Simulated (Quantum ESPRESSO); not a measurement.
# Carriers in GeCl2 (invented, CdI2 type), part 4 of 7

How do electrons and holes move in GeCl2 (invented, CdI2 type)? Find the band edges, their curvature and the transport coefficients against doping.

Quantum ESPRESSO 7.5; DFT PBEsol, scalar-relativistic, plane waves, GBRV ultrasoft pseudopotentials.

So far, gap on the ground-state mesh (eV): step 2 (a first look on a coarse mesh) 2.37; step 3 (relaxing the structure) 2.34. The relaxed cell has a = 3.851, c = 6.237 Å (conventional setting).

## (5) Band mesh and path

Transport needs the bands over the whole zone. They are solved at fixed density on 18×18×8 points, with empty bands.

Input file nscf.in:

```
&CONTROL
  verbosity = 'high'
  calculation = 'nscf'
  prefix      = 'x'
  outdir      = './tmp'
  pseudo_dir  = './pseudo'
/
&SYSTEM
  nbnd = 23
  ibrav       = 0
  nat         = 3
  ntyp        = 2
  ecutwfc     = 45.0
  ecutrho     = 270.0
  occupations = 'fixed'
/
&ELECTRONS
  diago_full_acc = .true.
  diago_thr_init = 1.0d-9
  conv_thr         = 1.0d-12
  mixing_beta      = 0.7
  electron_maxstep = 100
/
ATOMIC_SPECIES
 Ge     72.6300  Ge.upf
 Cl     35.4500  Cl.upf
CELL_PARAMETERS angstrom
     3.851353676    0.000000000    0.000000000
    -1.925676838    3.335370122    0.000000000
     0.000000000    0.000000000    6.236632778
ATOMIC_POSITIONS crystal
 Ge     0.000000000   0.000000000   0.000000000
 Cl     0.333333333   0.666666667   0.235286238
 Cl     0.666666667   0.333333333   0.764713762
K_POINTS automatic
 18 18 8 0 0 0
```

Started as:

```bash
$ OMP_NUM_THREADS=1 mpirun -n 4 pw.x -nk 4 -in nscf.in > nscf.out
```

The log of the run:

```text
[banner, memory and clock lines left out]
Program PWSCF v.7.5

     Atomic positions and unit cell read from directory:
     ./tmp/x.save/

     Message from routine setup:
     using ibrav=0 with symmetry is DISCOURAGED, use correct ibrav instead

     G-vector sticks info

     bravais-lattice index     =            0
     lattice parameter (alat)  =       7.2780  a.u.
     unit-cell volume          =     540.6351 (a.u.)^3
     number of atoms/cell      =            3
     number of atomic types    =            2
     number of electrons       =        28.00
     number of Kohn-Sham states=           23
     kinetic-energy cutoff     =      45.0000  Ry
     charge density cutoff     =     270.0000  Ry
     Exchange-correlation= SLA  PW   PSX  PSC
                           (   1   4  10   8   0   0   0)

     celldm(1)=   7.278004  celldm(2)=   0.000000  celldm(3)=   0.000000
     celldm(4)=   0.000000  celldm(5)=   0.000000  celldm(6)=   0.000000

     crystal axes: (cart. coord. in units of alat)
               a(1) = (   1.000000   0.000000   0.000000 )
               a(2) = (  -0.500000   0.866025   0.000000 )
               a(3) = (   0.000000   0.000000   1.619335 )

     reciprocal axes: (cart. coord. in units 2 pi/alat)
               b(1) = (  1.000000  0.577350 -0.000000 )
               b(2) = (  0.000000  1.154701  0.000000 )
               b(3) = (  0.000000 -0.000000  0.617537 )

     PseudoPot. # 1 for Ge read from file:
     ./pseudo/Ge.upf
     Pseudo is Ultrasoft + core correction, Zval = 14.0
     Using radial grid of  873 points,  6 beta functions with:
                l(1) =   0
                l(2) =   0
                l(3) =   1
                l(4) =   1
                l(5) =   2
                l(6) =   2
     Q(r) pseudized with  8 coefficients,  rinner =    1.400   1.400   1.400
                                                       1.400   1.400

     PseudoPot. # 2 for Cl read from file:
     ./pseudo/Cl.upf
     Pseudo is Ultrasoft + core correction, Zval =  7.0
     Using radial grid of  909 points,  6 beta functions with:
                l(1) =   0
                l(2) =   0
                l(3) =   1
                l(4) =   1
                l(5) =   2
                l(6) =   2
     Q(r) pseudized with  8 coefficients,  rinner =    1.300   1.300   1.300
                                                       1.300   1.300

     atomic species   valence    mass     pseudopotential
     Ge               14.00    72.63000     Ge( 1.00)
     Cl                7.00    35.45000     Cl( 1.00)

     12 Sym. Ops., with inversion, found

   Cartesian axes

     site n.     atom                  positions (alat units)
         1        Ge     tau(   1) = (   0.0000000   0.0000000   0.0000000  )
         2        Cl     tau(   2) = (  -0.0000000   0.5773503   0.3810073  )
         3        Cl     tau(   3) = (   0.5000000   0.2886751   1.2383280  )

   Crystallographic axes

     site n.     atom                  positions (cryst. coord.)
         1        Ge     tau(   1) = (  0.0000000  0.0000000  0.0000000  )
         2        Cl     tau(   2) = (  0.3333333  0.6666667  0.2352862  )
         3        Cl     tau(   3) = (  0.6666667  0.3333333  0.7647138  )

     number of k points=   266
                       cart. coord. in units 2pi/alat
        k(    1) = (   0.0000000   0.0000000   0.0000000), wk =   0.0007716
        k(    2) = (   0.0000000   0.0000000   0.0771922), wk =   0.0015432
        k(    3) = (   0.0000000   0.0000000   0.1543843), wk =   0.0015432
        k(    4) = (   0.0000000   0.0000000   0.2315765), wk =   0.0015432
        k(    5) = (   0.0000000   0.0000000  -0.3087687), wk =   0.0007716
        k(    6) = (   0.0000000   0.0641500   0.0000000), wk =   0.0046296
        [...]

                       cryst. coord.
        k(    1) = (   0.0000000   0.0000000   0.0000000), wk =   0.0007716
        k(    2) = (   0.0000000   0.0000000   0.1250000), wk =   0.0015432
        k(    3) = (   0.0000000   0.0000000   0.2500000), wk =   0.0015432
        k(    4) = (   0.0000000   0.0000000   0.3750000), wk =   0.0015432
        k(    5) = (   0.0000000   0.0000000  -0.5000000), wk =   0.0007716
        k(    6) = (   0.0000000   0.0555556   0.0000000), wk =   0.0046296
        [...]

     Dense  grid:    40411 G-vectors     FFT dimensions: (  40,  40,  64)

     Smooth grid:    21951 G-vectors     FFT dimensions: (  32,  32,  54)

     Dynamical RAM for                 wfc:       0.97 MB

     Dynamical RAM for     wfc (w. buffer):       0.97 MB

     Dynamical RAM for           str. fact:       1.23 MB

     Dynamical RAM for           local pot:       0.00 MB

     Dynamical RAM for          nlocal pot:       2.27 MB

     Dynamical RAM for                qrad:       2.64 MB

     Dynamical RAM for          rho,v,vnew:       4.19 MB

     Dynamical RAM for           G-vectors:       2.48 MB

     Dynamical RAM for          h,s,v(r/c):       0.10 MB

     Dynamical RAM for          <psi|beta>:       0.02 MB

     Dynamical RAM for                 psi:       1.93 MB

     Dynamical RAM for                hpsi:       1.93 MB

     Dynamical RAM for                spsi:       1.93 MB

     Dynamical RAM for      wfcinit/wfcrot:       1.95 MB

     Dynamical RAM for           addusdens:      29.44 MB

     The potential is recalculated from file :
     ./tmp/x.save/charge-density

     negative rho (up, down):  2.997E-02 0.000E+00
     Starting wfcs are   17 randomized atomic wfcs +    6 random wfcs

     Band Structure Calculation
     Davidson diagonalization with overlap

     Computing kpt #:     1  of    67 on this pool

     Computing kpt #:     2  of    67 on this pool

     Computing kpt #:     3  of    67 on this pool

     Computing kpt #:     4  of    67 on this pool

     Computing kpt #:     5  of    67 on this pool

     Computing kpt #:     6  of    67 on this pool

     Computing kpt #:     7  of    67 on this pool

     Computing kpt #:     8  of    67 on this pool

     Computing kpt #:     9  of    67 on this pool

     Computing kpt #:    10  of    67 on this pool

     Computing kpt #:    11  of    67 on this pool

     Computing kpt #:    12  of    67 on this pool

     Computing kpt #:    13  of    67 on this pool

     Computing kpt #:    14  of    67 on this pool

     Computing kpt #:    15  of    67 on this pool

     Computing kpt #:    16  of    67 on this pool

[...]
Computing kpt #:    60  of    67 on this pool

     Computing kpt #:    61  of    67 on this pool

     Computing kpt #:    62  of    67 on this pool

     Computing kpt #:    63  of    67 on this pool

     Computing kpt #:    64  of    67 on this pool

     Computing kpt #:    65  of    67 on this pool

     Computing kpt #:    66  of    67 on this pool

     Computing kpt #:    67  of    67 on this pool

     ethr =  1.00E-09,  avg # of iterations = 41.6

     End of band structure calculation

          k = 0.0000 0.0000 0.0000 (  2767 PWs)   bands (ev):

   -21.0884 -21.0884 -21.0874 -21.0821 -21.0821 -12.1838 -11.3783  -3.8820
     0.7950   0.7950   0.8369   0.8369   1.1898   1.7660   5.3290   6.7864
     6.7864  10.4248  12.1893  12.3144  12.3144  13.7320  14.0482

          k = 0.0000 0.0000 0.0772 (  2749 PWs)   bands (ev):

   -21.0884 -21.0884 -21.0874 -21.0821 -21.0821 -12.1741 -11.3920  -3.8577
     0.7849   0.7849   0.8485   0.8485   1.0100   1.9370   5.3091   6.7753
     6.7753  10.5092  12.1260  12.2652  12.2652  13.8267  14.1434

          k = 0.0000 0.0000 0.1544 (  2761 PWs)   bands (ev):

   -21.0884 -21.0884 -21.0874 -21.0821 -21.0821 -12.1493 -11.4262  -3.7975
     0.7262   0.7694   0.7694   0.8675   0.8675   2.1994   5.2600   6.7489
     6.7489  10.7448  11.9779  12.1570  12.1570  13.9665  14.4023

          k = 0.0000 0.0000 0.2316 (  2773 PWs)   bands (ev):

   -21.0884 -21.0884 -21.0874 -21.0821 -21.0821 -12.1221 -11.4628  -3.7350
     0.5113   0.7586   0.7586   0.8819   0.8819   2.3928   5.2090   6.7229
     6.7229  11.0771  11.7767  12.0604  12.0604  13.6904  14.3511

     [... levels at further points cut ...]
          k =-0.2778 0.5453-0.2316 (  2756 PWs)   bands (ev):

   -21.0935 -21.0909 -21.0827 -21.0807 -21.0789 -11.3245 -11.2593  -4.6323
    -1.3243  -1.1752  -0.6550   0.8296   0.9443   2.7821   7.0814   7.2418
     7.7768  11.1740  11.7295  12.1945  13.0213  13.6011  14.0454

     highest occupied, lowest unoccupied level (ev):     2.8450    5.1873

     XML data file, pseudopotentials, collected wavefunctions
```

Run time: 42 s. Hardware: 4 MPI ranks of Arm Neoverse V2, shared host; peak memory 0.09 GiB; 2.8 min of CPU time.

Numbers from this step:

```
gap on the band mesh : 2.342 eV
```

## (6) Bands along a path

Eigenvalues along a path through the zone show the dispersion between the points of the mesh.

A path through the symmetry points, for the eye.

bands.in, as its differences from nscf.in of step 5:

```diff
@@ -2,3 +2,3 @@
   verbosity = 'high'
-  calculation = 'nscf'
+  calculation = 'bands'
   prefix      = 'x'
@@ -34,3 +34,12 @@
  Cl     0.666666667   0.333333333   0.764713762
-K_POINTS automatic
- 18 18 8 0 0 0
+K_POINTS crystal
+ 75
+   0.000000000  0.000000000  0.000000000 1
+   0.062500000  0.000000000  0.000000000 1
+   0.125000000  0.000000000  0.000000000 1
+   0.187500000  0.000000000  0.000000000 1
+   0.250000000  0.000000000  0.000000000 1
+   0.312500000  0.000000000  0.000000000 1
+   0.375000000  0.000000000  0.000000000 1
+   0.437500000  0.000000000  0.000000000 1
+      [... 67 more points cut here ...]
```

Started as:

```bash
$ OMP_NUM_THREADS=1 mpirun -n 4 pw.x -nk 4 -in bands.in > bands.out
```

The log of the run:

```text
[banner, memory and clock lines left out]
Program PWSCF v.7.5

     Atomic positions and unit cell read from directory:
     ./tmp/x.save/

     Message from routine setup:
     using ibrav=0 with symmetry is DISCOURAGED, use correct ibrav instead

     G-vector sticks info

     bravais-lattice index     =            0
     lattice parameter (alat)  =       7.2780  a.u.
     unit-cell volume          =     540.6351 (a.u.)^3
     number of atoms/cell      =            3
     number of atomic types    =            2
     number of electrons       =        28.00
     number of Kohn-Sham states=           23
     kinetic-energy cutoff     =      45.0000  Ry
     charge density cutoff     =     270.0000  Ry
     Exchange-correlation= SLA  PW   PSX  PSC
                           (   1   4  10   8   0   0   0)

     celldm(1)=   7.278004  celldm(2)=   0.000000  celldm(3)=   0.000000
     celldm(4)=   0.000000  celldm(5)=   0.000000  celldm(6)=   0.000000

     crystal axes: (cart. coord. in units of alat)
               a(1) = (   1.000000   0.000000   0.000000 )
               a(2) = (  -0.500000   0.866025   0.000000 )
               a(3) = (   0.000000   0.000000   1.619335 )

     reciprocal axes: (cart. coord. in units 2 pi/alat)
               b(1) = (  1.000000  0.577350 -0.000000 )
               b(2) = (  0.000000  1.154701  0.000000 )
               b(3) = (  0.000000 -0.000000  0.617537 )

     PseudoPot. # 1 for Ge read from file:
     ./pseudo/Ge.upf
     Pseudo is Ultrasoft + core correction, Zval = 14.0
     Using radial grid of  873 points,  6 beta functions with:
                l(1) =   0
                l(2) =   0
                l(3) =   1
                l(4) =   1
                l(5) =   2
                l(6) =   2
     Q(r) pseudized with  8 coefficients,  rinner =    1.400   1.400   1.400
                                                       1.400   1.400

     PseudoPot. # 2 for Cl read from file:
     ./pseudo/Cl.upf
     Pseudo is Ultrasoft + core correction, Zval =  7.0
     Using radial grid of  909 points,  6 beta functions with:
                l(1) =   0
                l(2) =   0
                l(3) =   1
                l(4) =   1
                l(5) =   2
                l(6) =   2
     Q(r) pseudized with  8 coefficients,  rinner =    1.300   1.300   1.300
                                                       1.300   1.300

     atomic species   valence    mass     pseudopotential
     Ge               14.00    72.63000     Ge( 1.00)
     Cl                7.00    35.45000     Cl( 1.00)

     12 Sym. Ops., with inversion, found

   Cartesian axes

     site n.     atom                  positions (alat units)
         1        Ge     tau(   1) = (   0.0000000   0.0000000   0.0000000  )
         2        Cl     tau(   2) = (  -0.0000000   0.5773503   0.3810073  )
         3        Cl     tau(   3) = (   0.5000000   0.2886751   1.2383280  )

   Crystallographic axes

     site n.     atom                  positions (cryst. coord.)
         1        Ge     tau(   1) = (  0.0000000  0.0000000  0.0000000  )
         2        Cl     tau(   2) = (  0.3333333  0.6666667  0.2352862  )
         3        Cl     tau(   3) = (  0.6666667  0.3333333  0.7647138  )

     number of k points=    75
                       cart. coord. in units 2pi/alat
        k(    1) = (   0.0000000   0.0000000   0.0000000), wk =   0.0266667
        k(    2) = (   0.0625000   0.0360844   0.0000000), wk =   0.0266667
        k(    3) = (   0.1250000   0.0721688   0.0000000), wk =   0.0266667
        k(    4) = (   0.1875000   0.1082532   0.0000000), wk =   0.0266667
        k(    5) = (   0.2500000   0.1443376   0.0000000), wk =   0.0266667
        k(    6) = (   0.3125000   0.1804220   0.0000000), wk =   0.0266667
        [...]

                       cryst. coord.
        k(    1) = (   0.0000000   0.0000000   0.0000000), wk =   0.0266667
        k(    2) = (   0.0625000   0.0000000   0.0000000), wk =   0.0266667
        k(    3) = (   0.1250000   0.0000000   0.0000000), wk =   0.0266667
        k(    4) = (   0.1875000   0.0000000   0.0000000), wk =   0.0266667
        k(    5) = (   0.2500000   0.0000000   0.0000000), wk =   0.0266667
        k(    6) = (   0.3125000   0.0000000   0.0000000), wk =   0.0266667
        [...]

     Dense  grid:    40411 G-vectors     FFT dimensions: (  40,  40,  64)

     Smooth grid:    21951 G-vectors     FFT dimensions: (  32,  32,  54)

     Dynamical RAM for                 wfc:       0.97 MB

     Dynamical RAM for     wfc (w. buffer):       0.97 MB

     Dynamical RAM for           str. fact:       1.23 MB

     Dynamical RAM for           local pot:       0.00 MB

     Dynamical RAM for          nlocal pot:       2.27 MB

     Dynamical RAM for                qrad:       2.64 MB

     Dynamical RAM for          rho,v,vnew:       4.19 MB

     Dynamical RAM for           G-vectors:       2.48 MB

     Dynamical RAM for          h,s,v(r/c):       0.10 MB

     Dynamical RAM for          <psi|beta>:       0.02 MB

     Dynamical RAM for                 psi:       1.93 MB

     Dynamical RAM for                hpsi:       1.93 MB

     Dynamical RAM for                spsi:       1.93 MB

     Dynamical RAM for      wfcinit/wfcrot:       1.95 MB

     Dynamical RAM for           addusdens:      29.44 MB

     The potential is recalculated from file :
     ./tmp/x.save/charge-density

     negative rho (up, down):  2.997E-02 0.000E+00
     Starting wfcs are   17 randomized atomic wfcs +    6 random wfcs

     Band Structure Calculation
     Davidson diagonalization with overlap

     Computing kpt #:     1  of    19 on this pool

     Computing kpt #:     2  of    19 on this pool

     Computing kpt #:     3  of    19 on this pool

     Computing kpt #:     4  of    19 on this pool

     Computing kpt #:     5  of    19 on this pool

     Computing kpt #:     6  of    19 on this pool

     Computing kpt #:     7  of    19 on this pool

     Computing kpt #:     8  of    19 on this pool

     Computing kpt #:     9  of    19 on this pool

     Computing kpt #:    10  of    19 on this pool

     Computing kpt #:    11  of    19 on this pool

     Computing kpt #:    12  of    19 on this pool

     Computing kpt #:    13  of    19 on this pool

     Computing kpt #:    14  of    19 on this pool

     Computing kpt #:    15  of    19 on this pool

     Computing kpt #:    16  of    19 on this pool

     Computing kpt #:    17  of    19 on this pool

     Computing kpt #:    18  of    19 on this pool

     Computing kpt #:    19  of    19 on this pool

     ethr =  1.00E-09,  avg # of iterations = 39.1

     End of band structure calculation

          k = 0.0000 0.0000 0.0000 (  2767 PWs)   bands (ev):

   -21.0884 -21.0884 -21.0874 -21.0821 -21.0821 -12.1838 -11.3783  -3.8820
     0.7950   0.7950   0.8369   0.8369   1.1898   1.7660   5.3290   6.7864
     6.7864  10.4248  12.1893  12.3144  12.3144  13.7320  14.0482

          k = 0.0625 0.0361 0.0000 (  2769 PWs)   bands (ev):

   -21.0887 -21.0882 -21.0873 -21.0822 -21.0820 -12.1627 -11.3696  -3.8927
     0.4910   0.6561   0.7859   0.9309   1.1858   1.9831   5.4616   6.6984
     6.8281  10.5709  11.9637  12.2102  12.3820  13.4485  14.0082

          k = 0.1250 0.0722 0.0000 (  2761 PWs)   bands (ev):

   -21.0896 -21.0879 -21.0867 -21.0823 -21.0816 -12.1010 -11.3450  -3.9297
     0.0173   0.4674   0.5424   0.9944   1.1693   2.3280   5.7673   6.5626
     6.9398  10.8714  11.3610  12.2050  12.5760  13.2129  14.0005

          k = 0.1875 0.1083 0.0000 (  2749 PWs)   bands (ev):

   -21.0911 -21.0874 -21.0860 -21.0824 -21.0808 -12.0037 -11.3097  -4.0050
    -0.4392   0.2404   0.2664   1.0148   1.1350   2.5556   5.9729   6.6919
     7.0879  10.6986  11.2235  12.0831  12.8790  13.3694  14.1674

     [... levels at further points cut ...]
          k = 0.3333 0.5774 0.0000 (  2778 PWs)   bands (ev):

   -21.0923 -21.0923 -21.0824 -21.0799 -21.0799 -11.2856 -11.2856  -4.6610
    -1.0678  -1.0678  -0.6155   0.5696   0.5696   2.5990   7.5791   7.5791
     7.8707  10.6462  11.4484  11.4484  14.0359  14.0359  15.8541

     XML data file, pseudopotentials, collected wavefunctions
```

Elapsed: 12 s, on 4 MPI ranks; peak memory 0.09 GiB; 49 s of CPU time.

The electronic bands at the labelled points (eV, zero at the Fermi or highest occupied level of the dense run; v1 is the highest filled band, c1 the lowest empty one):

```
    point     v4     v3     v2     v1    c1    c2    c3    c4
        Γ  -2.01  -2.01  -1.66  -1.08  2.48  3.94  3.94  7.58
  halfway  -2.77  -1.84  -1.77  -0.24  3.19  4.25  4.39  7.38
        M  -3.11  -2.09  -1.93  -0.62  3.36  4.62  5.24  6.46
  halfway  -3.16  -2.25  -2.11  -0.36  4.02  4.66  5.16  6.96
        K  -3.46  -2.27  -2.27  -0.25  4.73  4.73  5.03  7.80
  halfway  -2.42  -2.31  -1.74  -0.16  3.82  3.86  4.61  7.61
        Γ  -2.01  -2.01  -1.66  -1.08  2.48  3.94  3.94  7.58
  halfway  -2.08  -1.98  -1.98  -0.65  2.42  3.90  3.90  7.90
        A  -2.09  -1.96  -1.96  -0.38  2.34  3.87  3.87  8.50
  halfway  -2.56  -2.21  -1.93  -0.30  3.35  4.43  4.46  7.40
        L  -2.76  -2.05  -2.03  -0.73  3.53  4.79  4.80  6.90
  halfway  -3.14  -2.01  -1.89  -0.30  3.96  4.47  4.84  7.58
        H  -3.62  -1.90  -1.90   0.00  4.26  4.26  4.95  8.88
  halfway  -2.56  -2.10  -2.03  -0.19  3.68  4.25  4.62  7.57
        A  -2.09  -1.96  -1.96  -0.38  2.34  3.87  3.87  8.50
jump to L  -2.76  -2.05  -2.03  -0.73  3.53  4.79  4.80  6.90
  halfway  -2.96  -2.01  -1.99  -0.70  3.45  4.71  5.00  6.69
        M  -3.11  -2.09  -1.93  -0.62  3.36  4.62  5.24  6.46
jump to H  -3.62  -1.90  -1.90   0.00  4.26  4.26  4.95  8.88
  halfway  -3.54  -2.08  -2.08  -0.12  4.49  4.49  4.99  8.14
        K  -3.46  -2.27  -2.27  -0.25  4.73  4.73  5.03  7.80
```

The electronic bands as a text plot (rows in eV, shown from -4.6 to 6.5 only):

```
    6.2 |       +                                           +
    5.8 |
    5.3 |      +++++                                       ++
    4.9 |    ++ +++++++++              ++++++++++++      ++++++++
    4.4 |  +++++   ++  + +++         +++    ++++++++++       +++
    3.9 |+++      +     +++ ++++++++++      ++   ++  ++++
    3.5 |    +++++         ++         ++++++       +++   ++++
    3.0 | +++               +       ++                +
    2.6 |+                   +++++++                   ++
    2.1 |
    1.6 |
    1.2 |
    0.7 |
    0.3 |
   -0.2 |  ***     *********      *****      ************    ****
   -0.7 |**   *****         **  **     ******            ****
   -1.1 |                     **
   -1.6 |****            ******
   -2.0 |************ ***  *************************************
   -2.5 |***       ******** **    ******           ******       *
   -2.9 | * *******    *    *        * ******    **  **  ****
   -3.4 |  *    *******  ***          *     ***** ****      *****
   -3.9 |   **     ******              *     ** *****         ***
   -4.3 |     ******                    **********       *****
         Γ      M    K        Γ   A       L    H       A|L M|H  K
```

On this path the gap is indirect, 2.34 eV, with the valence top at H and the conduction bottom at A. The least direct gap is 2.72 eV.

(Part 4 of 7 ends here.)

[Launcher and loader lines and one remark on files are left out of these logs.]

[Logs are printed without paths, hosts, clocks, repeated set-up lines and the standing remarks that a program may print on its own settings, such as how far it seeks lower states.]

[Hosts, paths, dates, database ids (printed as entryN), source tags and the programs' standing remarks are cut or masked in the printed files.]
